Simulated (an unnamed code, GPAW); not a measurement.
# Geometry or basis: what sets the conductance of ethene-1,2-dithiol between two Pd chains, part 2 of 3

Aim: the conductance of ethene-1,2-dithiol between two Pd chains after relaxation, and whether geometry, basis or functional moves it most.

GPAW 26.7.0 and the unnamed code; unnamed-code plane waves; relaxation of the junction with the lead ends held; PAW set soft_1 (the session's first sound run).

So far. Step 2 (Relaxing the atoms): The relaxation lowered the energy of the cell by 1.41 eV.

## Step 3: Plane-wave reference (PBE)

Plane waves give the reference curve, free of the bias of atom-centred orbitals.

This step: unnamed-code plane waves; Landauer transmission by layers, zero bias; PAW set soft_1 (unnamed code).

File input.yaml:

```yaml
crystal:
  lattice:
    - [9.4442113156, 0.0, 0.0]
    - [0.0, 9.0, 0.0]
    - [0.0, 0.0, 44.4212333879]
  atoms:
    - { symbol: Pd, position: [0.5, 0.5, 0.0281396959] }
    - { symbol: Pd, position: [0.5, 0.5, 0.0844190878] }
    - { symbol: Pd, position: [0.5, 0.5, 0.1406984796] }
    - { symbol: Pd, position: [0.5, 0.5, 0.1969778715] }
    - { symbol: Pd, position: [0.5, 0.5, 0.2532572633] }
    - { symbol: Pd, position: [0.5, 0.5, 0.3095366551] }
    - { symbol: Pd, position: [0.4376471087, 0.4974793827, 0.3648204717] }
    - { symbol: Pd, position: [0.5337980886, 0.5013900834, 0.4202893866] }
    - { symbol: S, position: [0.3817226768, 0.5005380981, 0.4577428061] }
    - { symbol: H, position: [0.6599840938, 0.5008862001, 0.4907044406] }
    - { symbol: C, position: [0.4340754806, 0.5004344386, 0.4942444248] }
    - { symbol: C, position: [0.570491377, 0.5009740115, 0.5064503049] }
    - { symbol: H, position: [0.3447317959, 0.4997315388, 0.5100278023] }
    - { symbol: S, position: [0.6224728501, 0.5017809202, 0.5429743681] }
    - { symbol: Pd, position: [0.4690570938, 0.5009894793, 0.5801741736] }
    - { symbol: Pd, position: [0.5669489583, 0.5002867419, 0.6354721135] }
    - { symbol: Pd, position: [0.5, 0.5, 0.6904633449] }
    - { symbol: Pd, position: [0.5, 0.5, 0.7467427367] }
    - { symbol: Pd, position: [0.5, 0.5, 0.8030221285] }
    - { symbol: Pd, position: [0.5, 0.5, 0.8593015204] }
    - { symbol: Pd, position: [0.5, 0.5, 0.9155809122] }
    - { symbol: Pd, position: [0.5, 0.5, 0.9718603041] }
kpoints:
  mp_grid: { grid: [1, 1, 2] }
hamiltonian:
  xc: pbe
  pseudopotentials: { kind: paw, paw: { folder: soft_1 } }
scf:
  occupations: { method: fermi_dirac, width: 0.1 }
output:
  transmission:
    leads: [[0, 1]]
    e_range: [-2, 2]
    de: 0.025
    kmesh: [1, 1]
    reduced_basis: true
  write_potential: true
  write_density: true
  volumetric_format: npy
```

Started as:

```sh
$ dft run input.yaml --threads 4 --pin off --max-ram 8192MiB --backend cpu --events-out ev --progress --plain --runs-dir out
```

Numbers of over 12 decimals in the logs are rounded to 6 here.

Output:

```text
[...]
Crystal: 22 atoms, lattice volume = 3775.712 Å³
Basis set: ecut = 420 eV, 73653 PW (Γ)
Bands: 186, of which v1, the nominal top of the filled ones, is band 155 counted from 1 (154 counted from 0)
Symmetry: 1 space group operations
[...]
k-points: 2
[...]
SCF iter   1: F=—  HF=-113889.275825 eV  |F-HF|=—  |Δ(HF+E_count)|=         —  Δρ=5.14e-2  dr2=2.35e2  ethr=3.10e-3  ⟨swp⟩=12.0  Hψ=2052  notcnv=0
[...]
SCF iter  17: F=-113865.247965 eV  HF=-113865.247965 eV  |F-HF|=2.84e-8  |Δ(HF+E_count)|=   1.04e-8  Δρ=6.45e-7  dr2=3.43e-8  ethr=3.23e-11  ⟨swp⟩=21.0  Hψ=1385  notcnv=0
SCF 1 converged in 17 iterations: F = -113865.247965 eV  dr2 = 3.43e-8
[...]
transmission: 56 of 336 steps passed
transmission: 112 of 336 steps passed
[...]
transmission: 336 of 336 steps passed
WARN: The output density's exchange-correlation potential varies sharply where the density is thin. Do not read a vacuum level from v_tot or v_xc, or from such a field of the output density. On a cell that repeats whose density bears no net charge and no dipole along the vacuum's axis use v_es (v_loc + v_h of the components); under efield.dipole_correction with no amplitude use v_es + v_field, which holds any externa [...]
SCF converged after 17 iterations
Free energy (F): -113865.247965 eV
[...]
Internal energy: -113863.620275 eV  (E = F + TS)
E sigma→0 (E₀):  -113864.434120 eV
Entropy (-TS):   -1.627689 eV (-73.986 meV/atom)
Fermi energy:    -3.473268 eV
[...]
--- Band table (eV) ---
  k-point 0: bands = [... 151 lower, -3.6177, -3.5733, -3.5122, -3.4913, -3.4622, -3.4277, -3.3695, -3.3683, ... 27 higher]
  k-point 1: bands = [... 151 lower, -3.6027, -3.5716, -3.5018, -3.4745, -3.4706, -3.4235, -3.3788, -3.3632, ... 27 higher]
--- Transmission ---
  basis      : 737 plane waves across, 56 finite elements along
  points     : 1, standing for a mesh of 1 x 1
  filling    : by the input's occupations and mesh, since the crystals that have channels conduct as metals do. If one of these is a semiconductor, that mesh has misplaced its level
  energies   : 161 from -2.000000 to 2.000000 eV about the Fermi level, 0.025000 eV apart; the leads are filled to 0.000000 eV, and channels, transmission and decay are at 0.000000 eV
  crystal 0  : Pd1, at the sites [0, 1], period 2.5000 Å, over 30.00 Å; its Hamiltonian steps by up to 1.5 meV
    offset         : up to 0.0000 Å between an atom of the period and one for which it stands
    filled         : 10.7 meV under the level at which it is neutral
    channels       : 4.000000e0 a spin
    conductance    : 3.6358e14 S/m² at 300 K; may be off by some 0.0 % by where its bands' edges are placed, 0.1 % from the distance to neutral
  junction   : crystal 0 to crystal 0, 0.70 to 42.62 Å
    transmission   : 1.047368e-1 a spin
    error estimate : 2.977907e-5 a spin from the reduction of the transverse basis, at the most 2.270697e-3 at -1.100000 eV
    conductance    : 9.3826e12 S/m² at 300 K (9.3917e12 on every other energy)
    error estimate : 0.1 % from the energy spacing and 0.1 % from band edges of the leads and from resonances (wavevectors taken as independent; lower de), 0.0 % from the reduction of the transverse basis, 0.2 % from the steps of its leads' Hamiltonians or their offsets (lay more layers), 0.0 % from the distance to neutral
    resistance     : 1.0383e-1 Ω µm² beyond half of each lead's own
```

It took 3.4 min on 4 threads of AMD EPYC 9R14 (Zen 4), shared host; peak memory 6.1 GiB.

Numbers from this step:

```
free energy                                             : -113865.2480 eV
lead level                                              : 0 eV from the Fermi level
transmission at the Fermi level (one spin)              : 0.1047
open channels of the lead at the Fermi level (one spin) : 4
step of the potential along the lead                    : 1.5 meV
offset of the lead                                      : 0 Å
filling of the lead less its bulk value, in size        : 10.7 meV
conductance                                             : 0.1029 G₀
```

One spin. Transmission, zone mean against energy, zero at the Fermi level:

```tsv
energy (eV)	transmission, zone mean
-2.000	0.679
-1.900	0.224
-1.800	0.230
-1.700	0.280
-1.600	0.350
-1.500	0.425
-1.400	0.509
-1.350	0.538
-1.300	0.519
-1.200	0.278
-1.100	0.969
-1.000	0.0898
-0.900	0.118
-0.800	0.122
-0.700	0.140
-0.600	0.144
-0.500	0.853
-0.475	1.15
-0.400	0.347
-0.300	0.114
-0.200	0.0954
-0.100	0.0973
0.000	0.105
0.100	0.0952
0.200	0.0286
0.300	0.0187
0.400	0.0140
0.500	0.0109
0.600	0.00859
0.700	0.00675
0.800	0.00526
0.900	0.00404
1.000	0.00302
1.100	0.00218
1.200	0.00148
1.300	9.1e-4
1.400	4.6e-4
1.500	1.6e-4
1.600	8.4e-6
1.700	5.7e-5
1.800	3.7e-4
1.900	0.00105
2.000	0.00227
```

One spin. Table of open channels, zone mean by energy, zero at the Fermi level:

energy (eV), open channels, zone mean and a bar from the least value:
```
   -2.000       3.00 ###############
   -1.900       3.00 ###############
   -1.800       3.00 ###############
   -1.700       3.00 ###############
   -1.600       3.00 ###############
   -1.500       3.00 ###############
   -1.400       3.00 ###############
   -1.300       3.00 ###############
   -1.200       3.00 ###############
   -1.100       5.00 ##############################
   -1.000       5.00 ##############################
   -0.900       5.00 ##############################
   -0.800       5.00 ##############################
   -0.700       5.00 ##############################
   -0.600       5.00 ##############################
   -0.500       4.00 ######################
   -0.400       4.00 ######################
   -0.300       4.00 ######################
   -0.200       4.00 ######################
   -0.100       4.00 ######################
    0.000       4.00 ######################
    0.100       4.00 ######################
    0.200       1.00 
    0.300       1.00 
    0.400       1.00 
    0.500       1.00 
    0.600       1.00 
    0.700       1.00 
    0.800       1.00 
    0.900       1.00 
    1.000       1.00 
    1.100       1.00 
    1.200       1.00 
    1.300       1.00 
    1.400       1.00 
    1.500       1.00 
    1.600       1.00 
    1.700       1.00 
    1.800       1.00 
    1.900       1.00 
    2.000       1.00
```

Crystal 0, spin -, k parallel (0, 0); distinct values, listed up to 1.5 1/Å. Im kz of the slowest decaying states against energy, zero at the Fermi level:

```tsv
energy (eV)	decay 1 (Å⁻¹)	decay 2 (Å⁻¹)	decay 3 (Å⁻¹)	decay 4 (Å⁻¹)
-2.0000	0.728	0.818	0.819	1.34
-1.7500	0.666	0.702	0.703	1.32
-1.5000	0.541	0.542	0.596	1.29
-1.2500	0.242	0.243	0.515	1.27
-1.0000	0.418	1.24	1.26	1.26
-0.7500	0.291	1.22	1.23	1.23
-0.5000	0.266	0.266	1.19	1.21
-0.2500	0.519	0.519	1.17	1.18
0.0000	0.656	0.656	1.14	1.15
0.2500	0.118	0.118	0.143	0.751
0.5000	0.205	0.205	0.266	0.825
0.7500	0.255	0.255	0.348	0.884
1.0000	0.289	0.289	0.411	0.933
1.2500	0.311	0.311	0.464	0.974
1.5000	0.324	0.324	0.509	0.957
1.7500	0.329	0.330	0.548	0.921
2.0000	0.326	0.327	0.582	0.883
```

Crystal 0, spin -, k parallel (0, 0). The Re kz of states that move upwards by energy, zero at the Fermi level:

```tsv
energy (eV)	channel 1 (Å⁻¹)	channel 2 (Å⁻¹)	channel 3 (Å⁻¹)	channel 4 (Å⁻¹)	channel 5 (Å⁻¹)
-2.000	-0.781	-0.781	0.603	-	-
-1.800	-0.711	-0.711	0.637	-	-
-1.600	-0.646	-0.646	0.672	-	-
-1.400	-0.586	-0.586	0.707	-	-
-1.200	-0.527	-0.527	0.744	-	-
-1.000	-0.470	-0.470	0.486	0.486	0.783
-0.800	-0.413	-0.413	0.750	0.750	0.826
-0.600	-0.355	-0.355	0.873	1.10	1.10
-0.400	-0.294	-0.293	0.204	0.927	-
-0.200	-0.226	-0.226	0.335	0.993	-
0.000	-0.141	-0.140	0.425	1.08	-
0.200	0.497	-	-	-	-
0.400	0.557	-	-	-	-
0.600	0.609	-	-	-	-
0.800	0.655	-	-	-	-
1.000	0.695	-	-	-	-
1.200	0.732	-	-	-	-
1.400	0.765	-	-	-	-
1.600	0.796	-	-	-	-
1.800	0.825	-	-	-	-
2.000	0.853	-	-	-	-
```

The electrostatic potential energy of an electron (with the applied field's), less the Fermi level, planar mean oscillates, so the rows of the table below give means over windows of 2.52 Å about each position, cut where the curve ends. Its first 14 maxima inside the range that stand out by 2 % of the span (Å: eV): 2.5: 5.05, 5.0: 5.05, 7.6: 5.05, 10.1: 5.03, 12.4: 5.03, 15.0: 4.94, 17.5: 4.76, 19.5: 4.23, 21.2: 4.36, 23.2: 4.36, 24.9: 4.21, 26.9: 4.75, 29.5: 4.94, 32.0: 5.03. Its first 14 minima: 1.2: 3.46, 3.7: 3.46, 6.2: 3.45, 8.7: 3.44, 11.3: 3.43, 13.8: 3.41, 16.3: 3.32, 18.7: 3.21, 20.4: 3.64, 22.2: 3.14, 24.1: 3.63, 25.8: 3.20, 28.3: 3.32, 30.7: 3.41.

The electrostatic potential energy of an electron (with the applied field's), less the Fermi level, planar mean by z; means over each step:

```tsv
z (Å)	electrostatic potential energy of an electron (with the applied field's), less the Fermi level, planar mean (eV)
1.26	4.31
3.78	4.31
6.30	4.31
8.82	4.30
11.34	4.29
13.86	4.26
16.38	4.14
18.90	3.84
21.42	3.68
23.94	3.94
26.46	4.03
28.98	4.17
31.50	4.28
34.02	4.29
36.54	4.30
39.06	4.30
41.58	4.30
44.10	4.07
```

The valence density, planar mean oscillates, so the rows of the table below give means over windows of 2.52 Å about each position, cut where the curve ends. Its first 14 maxima inside the range that stand out by 2 % of the span (Å: e/Å³): 1.2: 0.204, 3.7: 0.205, 6.2: 0.206, 8.7: 0.206, 11.3: 0.206, 13.8: 0.206, 16.1: 0.203, 18.7: 0.208, 20.1: 0.0469, 22.2: 0.0812, 24.4: 0.0472, 25.8: 0.208, 28.3: 0.204, 30.7: 0.206. Its first 14 minima: 2.5: 0.0141, 5.0: 0.0142, 7.6: 0.0143, 10.1: 0.0144, 12.4: 0.0144, 15.0: 0.0149, 17.5: 0.0134, 19.7: 0.0424, 21.2: 0.0348, 23.2: 0.0349, 24.9: 0.0430, 26.9: 0.0137, 29.5: 0.0151, 32.0: 0.0144.

Valence density, planar mean against z; means over each step:

```tsv
z (Å)	valence density, planar mean (e/Å³)
1.26	0.0842
3.78	0.0842
6.30	0.0842
8.82	0.0842
11.34	0.0841
13.86	0.0844
16.38	0.0844
18.90	0.0938
21.42	0.0535
23.94	0.0451
26.46	0.0869
28.98	0.0873
31.50	0.0851
34.02	0.0850
36.54	0.0851
39.06	0.0851
41.58	0.0851
44.10	0.114
```

T at the Fermi level is 0.105 of 4 open channels a spin.

## Step 4: Double-zeta polarised basis

The script solves lead and junction separately, takes H and S in the orbital basis, and joins semi-infinite leads through their self-energies; the dzp basis is the working standard.

This step: GPAW LCAO, PAW setups; Landauer transmission from Green's functions with principal layers (ASE), zero bias (GPAW 26.7.0).

File run.py:

```python
import json
import numpy as np
from ase import Atoms
from ase.transport.calculators import TransportCalculator
from gpaw import GPAW, FermiDirac
from gpaw.lcao.tools import get_lcao_hamiltonian
from scipy.linalg import eigh

# The junction with lead layers at both ends, along the third cell vector
device = Atoms(
    ['Pd', 'Pd', 'Pd', 'Pd', 'Pd', 'Pd', 'Pd', 'Pd', 'S', 'H', 'C', 'C', 'H', 'S', 'Pd', 'Pd', 'Pd', 'Pd', 'Pd', 'Pd', 'Pd', 'Pd'],
    positions=[
        [4.72211, 4.50000, 1.25000],
        [4.72211, 4.50000, 3.75000],
        [4.72211, 4.50000, 6.25000],
        [4.72211, 4.50000, 8.75000],
        [4.72211, 4.50000, 11.25000],
        [4.72211, 4.50000, 13.75000],
        [4.13323, 4.47731, 16.20578],
        [5.04130, 4.51251, 18.66977],
        [3.60507, 4.50484, 20.33350],
        [6.23303, 4.50798, 21.79770],
        [4.09950, 4.50391, 21.95495],
        [5.38784, 4.50877, 22.49715],
        [3.25572, 4.49758, 22.65606],
        [5.87877, 4.51603, 24.11959],
        [4.42987, 4.50891, 25.77205],
        [5.35439, 4.50258, 28.22846],
        [4.72211, 4.50000, 30.67123],
        [4.72211, 4.50000, 33.17123],
        [4.72211, 4.50000, 35.67123],
        [4.72211, 4.50000, 38.17123],
        [4.72211, 4.50000, 40.67123],
        [4.72211, 4.50000, 43.17123]],
    cell=[[9.44421, 0.0, 0.0], [0.0, 9.0, 0.0], [0.0, 0.0, 44.42123]],
    pbc=True)

# One principal layer of the lead: the first 5 atoms of the device
lead = Atoms(
    ['Pd', 'Pd', 'Pd', 'Pd', 'Pd'],
    positions=[
        [4.72211, 4.50000, 1.25000],
        [4.72211, 4.50000, 3.75000],
        [4.72211, 4.50000, 6.25000],
        [4.72211, 4.50000, 8.75000],
        [4.72211, 4.50000, 11.25000]],
    cell=[[9.44421, 0.0, 0.0], [0.0, 9.0, 0.0], [0.0, 0.0, 12.5]],
    pbc=True)

settings = dict(mode='lcao', basis='dzp', xc='PBE', h=0.2,
                occupations=FermiDirac(0.1), maxiter=250,
                mixer=dict(beta=0.1, nmaxold=8, weight=100.0),
                convergence=dict(density=0.0001))
energies = np.arange(-2, 2 + 1e-9, 0.025)
eta = 0.0001
n1, n2 = 1, 1
# k and -k transmit alike, so half of the mesh across the current serves
mesh = [(i, j) for i in range(n1) for j in range(n2) if (i, j) <= (-i % n1, -j % n2)]
weights = np.array([1 if (i, j) == (-i % n1, -j % n2) else 2 for i, j in mesh]) / (n1 * n2)

# [... helper functions left out ...]
fermi_lead = ground_state(lead, (1, 1, 9), 'lead.txt')
fermi_device = ground_state(device, (1, 1, 2), 'device.txt')
# [... loop over the mesh left out, but for ...]
        # Shift the lead onto the potential of the device's first layer
        shift = ((H[:, 0, 0] - H0[:, 0, 0]) / S0[0, 0]).real.mean()
# [...]
kT = 8.617333e-5 * 300
bias = [0.1, 0.2, 0.5, 1.0, 1.5, 2.0]
# [... integrals and printing left out ...]
```

Started as:

```sh
$ OMP_NUM_THREADS=1 OPENBLAS_NUM_THREADS=1 python run.py
```

Output:

```text
basis functions: device 494, principal layer 135
Fermi level: lead -4.0676 eV, device -3.9208 eV; lead shifted by -0.0005 eV
largest coupling past the next layer 1.07e-04 eV, largest misfit of the first layer 0.025 eV
  E-E_F (eV)   T (one spin)  [channel counts left out]
    -2.000    8.6659e-01
    -1.975    4.3535e-01
    -1.950    2.9808e-01
    -1.925    2.4724e-01
    -1.900    2.2553e-01
    -1.875    2.1583e-01
    -1.850    2.1276e-01
    -1.825    2.1375e-01
    -1.800    2.1768e-01
    -1.775    2.2405e-01
    -1.750    2.3265e-01
    -1.725    2.4343e-01
    -1.700    2.5638e-01
    -1.675    2.7151e-01
    -1.650    2.8878e-01
    -1.625    3.0808e-01
[...]
1.825    7.0110e-04
     1.850    8.7234e-04
     1.875    1.0690e-03
     1.900    1.2936e-03
     1.925    1.5490e-03
     1.950    1.8382e-03
     1.975    2.1650e-03
     2.000    2.5333e-03
conductance at 300 K: 0.097449 G0 a cell; thermopower 6.185 uV/K
current from the zero-bias T(E) at 0.1 V: 0.74659 uA
current from the zero-bias T(E) at 0.2 V: 1.4369 uA
current from the zero-bias T(E) at 0.5 V: 3.0247 uA
current from the zero-bias T(E) at 1.0 V: 12.15 uA
current from the zero-bias T(E) at 1.5 V: 15.478 uA
current from the zero-bias T(E) at 2.0 V: 17.721 uA
```

This step gave:

```yaml
conductance: 0.09745 G₀
largest_coupling_past_the_next_principal_layer: 1.07e-4 eV
largest_misfit_of_the_first_principal_layer: 0.02540 eV
shift_that_aligns_the_lead: -5.18e-4 eV
basis_functions_of_the_junction: 494
basis_functions_of_a_principal_layer: 135
transmission_at_the_fermi_level_one_spin: 0.09991
```

One spin. Table of transmission, zone mean by energy, zero at the Fermi level:

energy (eV), transmission, zone mean and a bar:
```
   -2.000       0.87 ###################
   -1.900       0.23 #####
   -1.800       0.22 #####
   -1.700       0.26 ######
   -1.600       0.33 #######
   -1.500       0.42 #########
   -1.400       0.51 ###########
   -1.300       0.56 #############
   -1.200       0.47 ##########
   -1.100       0.51 ############
   -1.075       0.97 ######################
   -1.000       0.09 ##
   -0.900       0.10 ##
   -0.800       0.10 ##
   -0.700       0.11 ##
   -0.600       0.15 ###
   -0.500       0.20 ####
   -0.425       1.34 ##############################
   -0.400       0.86 ###################
   -0.300       0.12 ###
   -0.200       0.10 ##
   -0.100       0.10 ##
    0.000       0.10 ##
    0.100       0.08 ##
    0.200       0.02 #
    0.300       0.02 
    0.400       0.01 
    0.500       0.01 
    0.600       0.01 
    0.700       0.01 
    0.800       0.00 
    0.900       0.00 
    1.000       0.00 
    1.100       0.00 
    1.200       0.00 
    1.300       0.00 
    1.400       0.00 
    1.500       0.00 
    1.600       0.00 
    1.700       0.00 
    1.800       0.00 
    1.900       0.00 
    2.000       0.00
```

Not self-consistent under bias; the bias window is split evenly. The current through one cell, from the zero-bias transmission by bias:

```tsv
bias (V)	current through one cell, from the zero-bias transmission (μA)
0.100	0.747
0.200	1.44
0.500	3.02
1.000	12.2
1.500	15.5
2.000	17.7
```

Transmission of the three most open eigenchannels against energy, zero at the Fermi level:

```tsv
energy (eV)	channel 1	channel 2	channel 3
-2.000	0.756	0.111	3.1e-4
-1.800	0.137	0.0797	7.1e-4
-1.600	0.182	0.145	0.00162
-1.400	0.311	0.195	0.00376
-1.200	0.303	0.154	0.00838
-1.000	0.0522	0.0307	0.00706
-0.800	0.0746	0.0159	0.0124
-0.600	0.0755	0.0573	0.0150
-0.400	0.651	0.130	0.0765
-0.200	0.0679	0.0236	0.00413
0.000	0.0618	0.0369	9.8e-4
0.200	0.0242	4.2e-9	4.2e-9
0.400	0.0113	4.3e-9	0
0.600	0.00679	4.4e-9	0
0.800	0.00403	4.6e-9	0
1.000	0.00219	4.7e-9	0
1.200	9.7e-4	5.0e-9	0
1.400	2.3e-4	5.5e-9	0
1.600	6.5e-6	9.5e-10	0
1.800	5.5e-4	4.1e-9	0
2.000	0.00253	4.3e-9	0
```

At the Fermi level T is 0.0999 against 0.105 in plane waves. Couplings past the next layer reach 1.1e-4 eV, small enough to drop; the matrix elements of the cell's first layer differ from the bulk lead's by up to 0.025 eV. That layer keeps its own values in the calculation, and only beyond it is the lead taken as perfect. The Fermi levels of lead and junction count from different zeros of potential, one for each periodic cell; with both set to zero, the small remaining shift is what aligns them. By hand: G = 0.09745 × 77.48 μS = 7.55 μS, a resistance of 132 kΩ; at 0.1 V a linear junction would pass 0.755 μA, and the integral over the bias window gives 0.747 μA.

## Step 5: Single-zeta polarised basis

One radial function a shell plus polarisation makes the matrices smaller; the question is what that costs.

Changes to run.py since step 4:

```diff
@@ -49,3 +49,3 @@
 
-settings = dict(mode='lcao', basis='dzp', xc='PBE', h=0.2,
+settings = dict(mode='lcao', basis='szp(dzp)', xc='PBE', h=0.2,
                 occupations=FermiDirac(0.1), maxiter=250,
```

Output:

```text
basis functions: device 284, principal layer 75
Fermi level: lead -4.2303 eV, device -4.1686 eV; lead shifted by 0.0000 eV
largest coupling past the next layer 1.09e-04 eV, largest misfit of the first layer 0.045 eV
  E-E_F (eV)   T (one spin)  [channel counts left out]
    -2.000    2.0616e-01
    -1.975    1.9748e-01
    -1.950    1.9469e-01
[...]
1.975    1.5185e-03
     2.000    1.7356e-03
conductance at 300 K: 0.069009 G0 a cell; thermopower 55.96 uV/K
current from the zero-bias T(E) at 0.1 V: 0.52205 uA
current from the zero-bias T(E) at 0.2 V: 1.0038 uA
current from the zero-bias T(E) at 0.5 V: 2.4271 uA
current from the zero-bias T(E) at 1.0 V: 8.3224 uA
current from the zero-bias T(E) at 1.5 V: 12.538 uA
current from the zero-bias T(E) at 2.0 V: 13.923 uA
```

This step gave:

| Item | Value |
| --- | --- |
| conductance | 0.06901 G₀ |
| largest coupling past the next principal layer | 1.09e-4 eV |
| largest misfit of the first principal layer | 0.04504 eV |
| shift that aligns the lead | 3.70e-5 eV |
| basis functions of the junction | 284 |
| basis functions of a principal layer | 75 |
| transmission at the Fermi level (one spin) | 0.07785 |

The conductance, 0.0690 G₀, lies 29 % below that of the dzp run.

[end of part 2 of 3]

[Logs are printed without paths, hosts, clocks, repeated set-up lines and the standing remarks that a program may print on its own settings, such as how far it seeks lower states.]

[Hosts, paths, dates, database ids (printed as entryN), source tags and the programs' standing remarks are cut or masked in the printed files.]
